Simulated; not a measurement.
# Calculated records

```json
{"subject": "Au(100) + 2 layers V(100) / 5.0 Å vacuum / Au(100) under bias", "lattice_ang": [[2.8838, 0.0, 0.0], [0.0, 2.8838, 0.0], [0.0, 0.0, 67.3792]], "atoms": [["Au", 0.0, 0.0, 0.1039], ["Au", 0.5, 0.5, 0.1342], ["Au", 0.0, 0.0, 0.1644], ["Au", 0.5, 0.5, 0.1947], ["Au", 0.0, 0.0, 0.2249], ["Au", 0.5, 0.5, 0.2552], ["Au", 0.0, 0.0, 0.2855], ["Au", 0.5, 0.5, 0.3157], ["Au", 0.0, 0.0, 0.346], ["Au", 0.5, 0.5, 0.3763], ["Au", 0.0, 0.0, 0.4065], ["Au", 0.5, 0.5, 0.4368], ["V", 0.0, 0.0, 0.4643], ["V", 0.5, 0.5, 0.489], ["Au", 0.5, 0.5, 0.5632], ["Au", 0.0, 0.0, 0.5935], ["Au", 0.5, 0.5, 0.6237], ["Au", 0.0, 0.0, 0.654], ["Au", 0.5, 0.5, 0.6843], ["Au", 0.0, 0.0, 0.7145], ["Au", 0.5, 0.5, 0.7448], ["Au", 0.0, 0.0, 0.7751], ["Au", 0.5, 0.5, 0.8053], ["Au", 0.0, 0.0, 0.8356], ["Au", 0.5, 0.5, 0.8658], ["Au", 0.0, 0.0, 0.8961]], "method": "plane-wave DFT, PBE, PAW files; density and current solved under bias between two reservoirs (Landauer), atoms on ideal sites; PAW set soft_1 (and 1 further level or step)", "program": "unnamed code", "settings_of_one_run": "cutoff 420 eV, 7×7×1 k-mesh, Fermi-Dirac occupations, smearing width 0.1 eV, lead face Au(100), overlayer V(100), overlayer layers 2, gap 5 A, plane to plane, PAW set soft 1", "cost": "1 run, 11 min in all on 4 threads of Intel Xeon 6975P-C (Granite Rapids), shared host (the runs of this entry)", "notes": "This run has no spin polarisation, although V can carry a moment. The program’s warnings: xc potential rough in thin density. On every other k-point the current differs by up to 7.1 % (at 0.5 V), a sign, though no proof, that the mesh serves. Spin-orbit coupling is left out, which matters for Au.", "results": {"conductance_at_0_v": "5.4e13 S/m²", "current_density_at_minus_1_v": "-6.32e13 A/m²", "current_density_at_minus_0p5_v": "-2.59e13 A/m²", "current_density_at_0p5_v": "5.50e13 A/m²", "current_density_at_1_v": "1.01e14 A/m²", "voltage_drop_at_1_v": "0.900 V"}}
```

[Logs are printed without paths, hosts, clocks, repeated set-up lines and the standing remarks that a program may print on its own settings, such as how far it seeks lower states.]

[Hosts, paths, dates, database ids (printed as entryN), source tags and the programs' standing remarks are cut or masked in the printed files.]
